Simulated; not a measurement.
## (CdSe)1(MgSe)3 [001] superlattice, started as zinc blende: phonon inputs changed

Which inputs matter for the phonons of (CdSe)1(MgSe)3 [001] superlattice, started as zinc blende, and which break the run?

Method: DFT PBEsol, scalar-relativistic, plane waves, PAW.

The structure was built from a prototype and need not be the compound's stable phase.

## (1) The structure

It takes space group P-4m2 (No. 115, tetragonal). The conventional cell has a = 4.232 Å, b = 4.232 Å, c = 11.897 Å, α = 90.00°, β = 90.00°, γ = 90.00°. Nearest to Cd lie 4 Se at 2.63 Å. Nearest to Mg lie 4 Se at 2.57 Å. Mg has 4 Se at 2.57 Å nearest. Nearest to Se lie 2 Mg at 2.57 Å and 2 Cd at 2.63 Å. Nearest to Se lie 4 Mg at 2.57 Å. Farther neighbours and most contacts between anions are not listed.

## (2) Zone-centre response

The cell comes from relaxations at this level that are not shown. The zone centre is the only wavevector solved here; it holds the modes that light can see, as far as symmetry allows. The response to a homogeneous field gives the Born charges and the dielectric tensor, and its change with displacement the Raman tensors.

Contents of input.yaml:

```yaml
crystal:
  lattice:
    - [2.9924580906, 2.9924580906, 0.0]
    - [-2.9924580906, 2.9924580906, 0.0]
    - [0.0, 0.0, 11.8967883863]
  atoms:
    - { symbol: Cd, position: [0.0, 0.0, 0.0] }
    - { symbol: Mg, position: [0.5, 0.5, 0.2533824513] }
    - { symbol: Mg, position: [0.0, 0.0, 0.5] }
    - { symbol: Mg, position: [0.5, 0.5, 0.7466175487] }
    - { symbol: Se, position: [0.5, 0.0, 0.1310494162] }
    - { symbol: Se, position: [0.0, 0.5, 0.3766632789] }
    - { symbol: Se, position: [0.5, 0.0, 0.6233367211] }
    - { symbol: Se, position: [0.0, 0.5, 0.8689505838] }
kpoints:
  mp_grid: { grid: [8, 8, 2] }
hamiltonian:
  xc: pbesol
scf:
  occupations: { method: fixed }
output:
  eigenvalues: true
phonons:
  method: dfpt
  dielectric: true
  rigid_motions: translations
  raman: true
```

Run with:

```bash
$ dft run input.yaml --threads 8 --pin off --max-ram 14336MiB --backend cpu --events-out ev --progress --plain --runs-dir out
```

Numbers of over 12 decimals in the logs are rounded to 6 here.

What it wrote:

```text
Engine: dft, x86_64-unknown-linux-gnu
Pseudopotentials: kind: paw
Pseudopotential: Cd, paw, valence charge 20, recommended cutoff 420 eV (normal), Cd.paw
Pseudopotential: Mg, paw, valence charge 10, recommended cutoff 420 eV (normal), Mg.paw
Pseudopotential: Se, paw, valence charge 16, recommended cutoff 420 eV (normal), Se.paw
Functional definition: PBEsol
  exchange = pbesol_x
  correlation = pbesol_c
Crystal: 8 atoms, lattice volume = 213.067 Å³
Basis set: ecut = 420 eV, 4127 PW (Γ), exchange–correlation on 60×60×160 points (8 copies of the dense FFT grid, shifted against one another)
Bands: 69, of which v1, the nominal top of the filled ones, is band 57 counted from 1 (56 counted from 0)
Symmetry: 8 space group operations
k-points: 68 of 128 (irreducible under 1 space group operation, time reversal used)
Non-local potential: Cd, projectors of the file, l = 0: 3, l = 1: 2, l = 2: 2, l = 3: 1
Non-local potential: Mg, projectors of the file, l = 0: 3, l = 1: 2, l = 2: 1
Non-local potential: Se, projectors of the file, l = 0: 2, l = 1: 2, l = 2: 3, l = 3: 1
PAW form: soft (Blöchl's): semilocal exchange-correlation on the pseudo side does not see the compensation charge
PAW frozen core: Cd, regenerated for the run's functional, and the local potential with it (the file was generated under x = pbe(κ = 0.804, μ = 0.219515), c = pbe(β = 0.066725))
PAW frozen core: Mg, regenerated for the run's functional, and the local potential with it (the file was generated under x = pbe(κ = 0.804, μ = 0.219515), c = pbe(β = 0.066725))
PAW frozen core: Se, regenerated for the run's functional, and the local potential with it (the file was generated under x = pbe(κ = 0.804, μ = 0.219515), c = pbe(β = 0.066725))
PAW one-centre angular grid: Cd, 590 points (default); XC on 64 Gauss nodes
PAW one-centre angular grid: Mg, 110 points (default); XC on 64 Gauss nodes
PAW one-centre angular grid: Se, 590 points (default); XC on 64 Gauss nodes
Initial density: superposition of atomic densities (neutral atoms: chi_scale 0, normalization atom), corrected by the library's trained network
Initial wavefunctions: pseudopotential atomic-orbital guess
Functional: x = pbesol(κ = 0.804, μ = 0.123457), c = pbesol(β = 0.046)
SCF iter   1: F=—  HF=-35625.455302 eV  |F-HF|=—  |Δ(HF+E_count)|=         —  Δρ=2.89e-3  dr2=2.64e-2  ethr=1.77e-3  ⟨swp⟩=5.0  Hψ=14041  notcnv=0  defer=631
preconditioner: auto → Resta (q_TF=auto, 2.458 Å⁻¹)  ε∞=3.4  [insulator: Δε(μ)=1.824 eV  Ē_g=10.599 eV  n_scr=56 (ndim 8)  ℏωp=16.5 eV  f_vac=0.147  ε∞_Penn≈3.4]
SCF iter   2: F=—  HF=-35625.449030 eV  |F-HF|=—  |Δ(HF+E_count)|=   6.27e-3  Δρ=1.21e-3  dr2=4.97e-3  ethr=2.32e-5  ⟨swp⟩=3.0  Hψ=9448  notcnv=0  defer=680
SCF iter   3: F=—  HF=-35625.448344 eV  |F-HF|=—  |Δ(HF+E_count)|=   6.86e-4  Δρ=4.64e-4  dr2=7.23e-4  ethr=4.36e-6  ⟨swp⟩=2.0  Hψ=5233  notcnv=0  defer=680
SCF iter   4: F=—  HF=-35625.448470 eV  |F-HF|=—  |Δ(HF+E_count)|=   1.25e-4  Δρ=1.37e-4  dr2=5.06e-5  ethr=6.35e-7  ⟨swp⟩=2.0  Hψ=5819  notcnv=0  defer=680
SCF iter   5: F=—  HF=-35625.448505 eV  |F-HF|=—  |Δ(HF+E_count)|=   3.55e-5  Δρ=3.85e-5  dr2=3.78e-6  ethr=4.44e-8  ⟨swp⟩=2.0  Hψ=7681  notcnv=0  defer=431
SCF iter   6: F=—  HF=-35625.448483 eV  |F-HF|=—  |Δ(HF+E_count)|=   2.23e-5  Δρ=1.52e-5  dr2=5.25e-7  ethr=3.31e-9  ⟨swp⟩=2.0  Hψ=7681  notcnv=0  defer=415
SCF iter   7: F=—  HF=-35625.448483 eV  |F-HF|=—  |Δ(HF+E_count)|=   6.58e-7  Δρ=6.27e-6  dr2=8.17e-8  ethr=4.61e-10  ⟨swp⟩=2.0  Hψ=7885  notcnv=0  defer=415
SCF iter   8: F=—  HF=-35625.448483 eV  |F-HF|=—  |Δ(HF+E_count)|=   5.20e-8  Δρ=1.43e-6  dr2=4.42e-9  ethr=7.16e-11  ⟨swp⟩=2.0  Hψ=7885  notcnv=0  defer=415
SCF iter   9: F=—  HF=-35625.448483 eV  |F-HF|=—  |Δ(HF+E_count)|=   8.52e-9  Δρ=3.89e-7  dr2=4.84e-10  ethr=3.88e-12  ⟨swp⟩=2.0  Hψ=6999  notcnv=0  defer=415
SCF iter  10: F=-35625.448483 eV  HF=-35625.448483 eV  |F-HF|=2.18e-11  |Δ(HF+E_count)|=  4.15e-10  Δρ=1.63e-7  dr2=7.94e-11  ethr=1.00e-12  ⟨swp⟩=13.7  Hψ=31160  notcnv=0
SCF 1 converged in 10 iterations: F = -35625.448483 eV  dr2 = 7.94e-11
  greatest PAW one-centre occupation: 1.000 electrons in one spin orbital (limit 2), on the Cd atom at site 0 (counted from 0), in its partial waves of l = 0
DFPT response loops at Γ: preconditioner auto → Resta (q_TF=auto, 2.458 Å⁻¹)  ε∞=5.7 (no band partly filled); β = 1.00, the filter's whole step (`scf.mixing.beta` (0.50) is not read by the response loops at its default; to damp them type it under 1.00, their step now; it binds the ground state too); Broyden in place of MSR1
── the response to a field inside a basis, on 10×10×4 k-points: an SCF that follows is theirs, and a resumed run solves both again ──
Bands: 58, of which v1, the nominal top of the filled ones, is band 57 counted from 1 (56 counted from 0)
k-points: 30
Initial density: handed on by an earlier stage of this run
Initial wavefunctions: pseudopotential atomic-orbital guess (no wavefunctions were taken with the density)
Eigensolver: Dense (30 Hₖ)
SCF iter   1: F=—  HF=-35625.223122 eV  |F-HF|=—  |Δ(HF+E_count)|=         —  Δρ=3.44e-4  dr2=9.80e-5  ethr=1.00e-1
preconditioner: auto → Resta (q_TF=auto, 2.458 Å⁻¹)  ε∞=4.8  [insulator: Δε(μ)=1.973 eV  Ē_g=8.411 eV  n_scr=56 (ndim 8)  ℏωp=16.5 eV  f_vac=0.135  ε∞_Penn≈4.8]
SCF iter   2: F=—  HF=-35625.223181 eV  |F-HF|=—  |Δ(HF+E_count)|=   5.89e-5  Δρ=1.87e-4  dr2=3.38e-5  ethr=8.59e-8
SCF iter   3: F=—  HF=-35625.223216 eV  |F-HF|=—  |Δ(HF+E_count)|=   3.42e-5  Δρ=5.46e-5  dr2=4.63e-6  ethr=2.97e-8
SCF iter   4: F=—  HF=-35625.223219 eV  |F-HF|=—  |Δ(HF+E_count)|=   2.99e-6  Δρ=1.15e-5  dr2=3.19e-7  ethr=4.06e-9
SCF iter   5: F=—  HF=-35625.223219 eV  |F-HF|=—  |Δ(HF+E_count)|=   3.74e-7  Δρ=3.25e-6  dr2=2.98e-8  ethr=2.80e-10
SCF iter   6: F=—  HF=-35625.223219 eV  |F-HF|=—  |Δ(HF+E_count)|=   1.84e-8  Δρ=1.41e-6  dr2=5.41e-9  ethr=2.61e-11
SCF iter   7: F=—  HF=-35625.223219 eV  |F-HF|=—  |Δ(HF+E_count)|=   4.61e-9  Δρ=3.39e-7  dr2=3.17e-10  ethr=4.74e-12
SCF iter   8: F=-35625.223219 eV  HF=-35625.223219 eV  |F-HF|=2.91e-11  |Δ(HF+E_count)|=  2.69e-10  Δρ=1.08e-7  dr2=3.01e-11  ethr=1.00e-12
SCF 1 converged in 8 iterations: F = -35625.223219 eV  dr2 = 3.01e-11
DFPT response loops at Γ: preconditioner auto → Resta (q_TF=auto, 2.458 Å⁻¹)  ε∞=5.5 (no band partly filled); β = 1.00, the filter's whole step (`scf.mixing.beta` (0.50) is not read by the response loops at its default; to damp them type it under 1.00, their step now; it binds the ground state too); Broyden in place of MSR1
DFPT response loops at Γ: mixed as the last ones told, above
WARN: field response: ε∞ stands inside a basis, on 10×10×4 points; the force constants stand on the 8×8×2 k-mesh, whose period is 10.04 times the interband length at k = (0.0000, 0.0000, 0.0000), direct gap 1.864 eV, under 14: take them and everything formed from them as unconverged, and compare with a denser kpoints.mp_grid
SCF converged after 10 iterations
Free energy (F): -35625.448483 eV
Harris-Foulkes:  -35625.448483 eV  (|F-HF|=2.18e-11)
Internal energy: -35625.448483 eV  (E = F + TS)
E sigma→0 (E₀):  -35625.448483 eV
Fermi energy:    5.050471 eV
--- Per-component energies (eV) ---
  E_band       = -3228.125414
  E_kinetic    = 1210.691608
  E_local      = -20104.397301  (includes V_loc(G=0)·N_el)
  E_nonlocal   = -2048.614626
  E_hartree    = 9093.564811
  E_xc         = -676.655534
  E_vxc        = -727.473415  (∫ρ·V_xc dr)
  E_paw        = -12327.343705  (= ΣΔE_a)
  E_vpaw       = 254.541153  (= ΣTr[D̂ρ^β])
  E_aug_tail   = -0.002342  (compensation charges beyond the density's cutoff)
  E_ewald      = -10777.243742
  E_core_change = 4.552348  (= ΣΔE_core)
  E_smearing   = -0.000000  (= −TS)
  E_closure    = 0.000000  (closes the sum)
  Σ components = -35625.448483   (vs F -35625.448483, Δ=0.00e0)
--- Band table (eV; the first three rows and the last of 68) ---
  k-point 0: bands = [... 53 lower, 4.2874, 4.9648, 5.0505, 5.0505, 6.9142, 8.2319, 9.1854, 9.2069, ... 8 higher]
  k-point 1: bands = [... 53 lower, 4.5485, 4.5485, 4.9514, 4.9514, 7.7845, 8.2207, 8.5061, 8.7758, ... 8 higher]
  k-point 2: bands = [... 53 lower, 4.3178, 4.5322, 4.8459, 5.0310, 7.5059, 8.5371, 9.2876, 9.3942, ... 8 higher]
  k-point 67: bands = [... 53 lower, 3.4637, 3.4907, 3.5290, 3.5290, 8.7875, 8.7875, 9.0757, 9.0757, ... 8 higher]
--- Phonons (Γ-DFPT): 10 representative perturbations + reference, on 68 of 128 k-points (Σ response iterations 36) ---
  k mesh reduced under 1 symmetry operation, with k and −k counted as one. Each operation leaves every solved perturbation unchanged. A smaller set is not considered because the run solves the response to a homogeneous field
  ASR residual: 6.123e-5 → 0.000e0 eV/Å²; symmetrization residual: 1.178e-5 eV/Å²
  ASR residual per site (eV/Å²): 2.12e-5 1.55e-5 4.12e-5 1.55e-5 2.61e-5 6.12e-5 6.12e-5 2.61e-5
  Γ frequencies (cm⁻¹): 0.00 0.00 0.00 44.32 44.32 58.70 58.70 70.64 70.64 94.27 114.65 166.98 173.10 173.10 180.56 261.36 261.36 265.22 265.22 273.89 273.89 276.66 311.80 317.94
  ε∞ (high-frequency dielectric tensor):
        5.351552     0.000000     0.000000
        0.000000     5.351552    -0.000000
        0.000000    -0.000000     5.266405
  ε⁰ (static dielectric tensor: ions relaxed, cell fixed):
        8.032113     0.000000     0.000000
        0.000000     8.032113     0.000000
        0.000000     0.000000     7.907008
  ε⁰ − ε∞ (ionic part):
        2.680560     0.000000     0.000000
        0.000000     2.680560     0.000000
        0.000000     0.000000     2.640603
  softest optical mode at Γ: 44.32 cm⁻¹; the repairs (sum rule, projections) moved no ω² at Γ by more than (1.90 cm⁻¹)²
  Born effective charges Z* (e; rows j = field, columns β = displacement):
    site 0:
         2.17495   -0.00000   -0.00000
        -0.00000    2.17495   -0.00000
         0.00000   -0.00000    1.82213
    site 1:
         1.86882   -0.04827   -0.00000
        -0.04827    1.86882   -0.00000
        -0.00000   -0.00000    1.95394
    site 2:
         1.90391   -0.00000   -0.00000
        -0.00000    1.90391   -0.00000
         0.00000   -0.00000    2.05722
    site 3:
         1.86882    0.04827   -0.00000
         0.04827    1.86882   -0.00000
         0.00000   -0.00000    1.95394
    site 4:
        -1.97227   -0.11942   -0.00000
        -0.11942   -1.97227    0.00000
         0.00000    0.00000   -1.86003
    site 5:
        -1.93598   -0.00125   -0.00000
        -0.00125   -1.93598    0.00000
         0.00000    0.00000   -2.03358
    site 6:
        -1.93598    0.00125    0.00000
         0.00125   -1.93598    0.00000
         0.00000    0.00000   -2.03358
    site 7:
        -1.97227    0.11942    0.00000
         0.11942   -1.97227    0.00000
        -0.00000    0.00000   -1.86003
  Z* charge neutrality: 2.124e-2 e pre-enforcement
  solved inside a basis spanned on kpoints, on 10×10×4 k-points transformed towards the longest dipole: ε∞ is read to err by 2.5e-2, Z* by 2.5e-2 e (field_mesh: kpoints solves on kpoints); Z* is corrected for what the basis lacks
  Raman tensors (in the event stream and the table raman_tensors.tsv): an entry may err by 4.5e-1 Å², one of the second-order susceptibility by 2.3e0 pm/V (basis, points and sum rule); their sum over the sites missed zero by 2.049e-3 Å² ahead of its enforcement
  optical modes at Γ without the LO–TO term, one row a degenerate level:
      ω (cm⁻¹)  modes    IR ((D/Å)²/amu)  static Raman (Å⁴/amu)  depolarisation
         44.32      2             0.0512                 4.0271           0.750
         58.70      2             0.0024                 2.9454           0.750
         70.64      2             0.0132                 2.0213           0.750
         94.27      1             0.0693                 0.0014           0.750
        114.65      1             0.0000                 5.1556           0.061
        166.98      1             0.0000                 3.1797           0.121
        173.10      2             4.1718                 1.0655           0.750
        180.56      1             2.4484                 0.0385           0.750
        261.36      2             0.0691                 0.0033           0.750
        265.22      2            10.8318                27.7861           0.750
        273.89      2            15.8953                10.1951           0.750
        276.66      1            13.7666                 4.6898           0.750
        311.80      1             0.1000                 0.0270           0.750
        317.94      1             0.0000                 4.7938           0.090
  optical modes at Γ + LO–TO along q̂ = [1.0000, 0.0000, 0.0000]:
      ω (cm⁻¹)  modes    IR ((D/Å)²/amu)  static Raman (Å⁴/amu)  depolarisation
         44.32      1             0.0256                 2.0135           0.750
         44.68      1             0.0114                 1.8359           0.750
         58.70      1             0.0012                 1.4727           0.750
         58.72      1             0.0006                 1.4956           0.750
         70.64      1             0.0066                 1.0107           0.750
         70.70      1             0.0029                 0.9587           0.750
         94.27      1             0.0693                 0.0014           0.750
        114.65      1             0.0000                 5.1556           0.061
        166.98      1             0.0000                 3.1797           0.121
        173.10      1             2.0859                 0.5328           0.750
        179.94      1             0.7816                 1.0609           0.750
        180.56      1             2.4484                 0.0385           0.750
        261.36      1             0.0345                 0.0016           0.750
        261.38      1             0.0005                 0.0571           0.750
        265.22      1             5.4159                13.8930           0.750
        268.43      1             0.1038                 4.4571           0.750
        273.89      1             7.9476                 5.0976           0.750
        276.66      1            13.7666                 4.6898           0.750
        311.80      1             0.1000                 0.0270           0.750
        316.01      1            14.6165                65.8938           0.750
        317.94      1             0.0000                 4.7938           0.090
  optical modes at Γ + LO–TO along q̂ = [0.0000, 1.0000, 0.0000]:
      ω (cm⁻¹)  modes    IR ((D/Å)²/amu)  static Raman (Å⁴/amu)  depolarisation
         44.32      1             0.0256                 2.0135           0.750
         44.68      1             0.0114                 1.8359           0.750
         58.70      1             0.0012                 1.4727           0.750
         58.72      1             0.0006                 1.4956           0.750
         70.64      1             0.0066                 1.0107           0.750
         70.70      1             0.0029                 0.9587           0.750
         94.27      1             0.0693                 0.0014           0.750
        114.65      1             0.0000                 5.1556           0.061
        166.98      1             0.0000                 3.1797           0.121
        173.10      1             2.0859                 0.5328           0.750
        179.94      1             0.7816                 1.0609           0.750
        180.56      1             2.4484                 0.0385           0.750
        261.36      1             0.0345                 0.0016           0.750
        261.38      1             0.0005                 0.0571           0.750
        265.22      1             5.4159                13.8930           0.750
        268.43      1             0.1038                 4.4571           0.750
        273.89      1             7.9476                 5.0976           0.750
        276.66      1            13.7666                 4.6898           0.750
        311.80      1             0.1000                 0.0270           0.750
        316.01      1            14.6165                65.8938           0.750
        317.94      1             0.0000                 4.7938           0.090
  optical modes at Γ + LO–TO along q̂ = [0.0000, 0.0000, 1.0000]:
      ω (cm⁻¹)  modes    IR ((D/Å)²/amu)  static Raman (Å⁴/amu)  depolarisation
         44.32      2             0.0512                 4.0271           0.750
         58.70      2             0.0024                 2.9454           0.750
         70.64      2             0.0132                 2.0213           0.750
         94.71      1             0.0275                 0.0314           0.750
        114.65      1             0.0000                 5.1556           0.061
        166.98      1             0.0000                 3.1797           0.121
        173.10      2             4.1718                 1.0655           0.750
        188.28      1             0.8915                 0.7622           0.750
        261.36      2             0.0691                 0.0033           0.750
        265.22      2            10.8318                27.7861           0.750
        273.89      2            15.8953                10.1951           0.750
        310.98      1             0.6643                 2.7879           0.750
        317.94      1             0.0000                 4.7938           0.090
        324.44      1            14.8011                38.6905           0.750
```

The job ended after 5.2 min (8 threads of Intel Xeon 6975P-C (Granite Rapids), shared host; peak memory 4.2 GiB; 36 min of CPU time).

Reading the cycles: dr2 is the Hartree energy of the density residual (eV), the measure of convergence; HF is the Harris–Foulkes estimate of the energy, which meets the free energy F at convergence.

Numbers from this step:

```yaml
gap_on_the_k_mesh: 1.864 eV
volume_per_atom: 26.63 Å³
sum_rule_residual_before_enforcement: 6.12e-5 eV/Å²
miss_of_the_charge_sum_rule: 0.02124 e
estimated_error_of_the_dielectric_tensor: 0.02489
estimated_error_of_the_born_charges: 0.02495 e
point_group: -42m
highest_optical_mode_at_the_zone_centre_no_lo_to_term: 317.9 cm⁻¹
lowest_optical_zone_centre_mode: 44.32 cm⁻¹
mean_high_frequency_dielectric_constant: 5.323
largest_born_charge_third_of_the_trace: 2.057 e
mean_static_dielectric_constant: 7.990
top_of_the_zone_centre_spectrum_with_the_field: 324.4 cm⁻¹
```

(Continued in part 2 of 2.)

[Logs are printed without paths, hosts, clocks, repeated set-up lines and the standing remarks that a program may print on its own settings, such as how far it seeks lower states.]

[Hosts, paths, dates, database ids (printed as entryN), source tags and the programs' standing remarks are cut or masked in the printed files.]
